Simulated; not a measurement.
Entries from a set of simulations; values are calculated unless marked as measured.

```xyz
3
Lattice="3.510 0.000 0.000 -1.755 3.039 0.000 0.000 0.000 31.000" Properties=species:S:1:pos:R:3 subject="SiTe2 monolayer (2H): from the cell to its phonons" method="DFT PBEsol, scalar-relativistic, plane waves, PAW" program="unnamed code" settings_of_one_run="cutoff 420 eV, 18×18×1 k-mesh, 6×6×1 q-mesh, Methfessel-Paxton occupations, smearing width 0.2 eV" cost="4 runs, 16 min in all on 4 threads of Intel Xeon 6975P-C (Granite Rapids), shared host (the runs of this entry)" notes="Values taken over the cell’s volume include its vacuum. The program’s warnings: eigensolver not converged, symmetry narrowed by fft grid and vibrations at or below zero. With no gap, or one that is small against the smearing, the frequencies hang on the k mesh and the smearing, most of all near Kohn anomalies. In a sheet or slab the interpolated bending branch near Γ is rough, since the rotational sum rule isn’t imposed. Spin-orbit coupling is left out, which can matter for the heavy elements here. A phonon run warned that its eigensolver left some bands unconverged in a pass. The starting cell was built on a prototype and not taken from a measurement. These are harmonic frequencies at zero temperature: anharmonic shifts, linewidths and thermal expansion are left out." space_group_after_relaxation_within_0p01_a="P-6m2" area_per_atom="3.56 Å²" electronic_character="no gap on this mesh" highest_optical_mode_at_the_zone_centre_no_lo_to_term="194 cm⁻¹" lowest_optical_zone_centre_mode="62.0 cm⁻¹" lowest_mode_on_the_q_mesh_acoustic_modes_at_gamma_apart="-10.2 cm⁻¹" highest_frequency_on_the_path_or_at_a_solved_wavevector="258 cm⁻¹" imaginary_modes_on_the_6x6x1_q_mesh="yes"
Si    0.000    2.026   10.000
Te    1.755    1.013   11.896
Te    1.755    1.013    8.104
```

[Logs are printed without paths, hosts, clocks, repeated set-up lines and the standing remarks that a program may print on its own settings, such as how far it seeks lower states.]

[Hosts, paths, dates, database ids (printed as entryN), source tags and the programs' standing remarks are cut or masked in the printed files.]
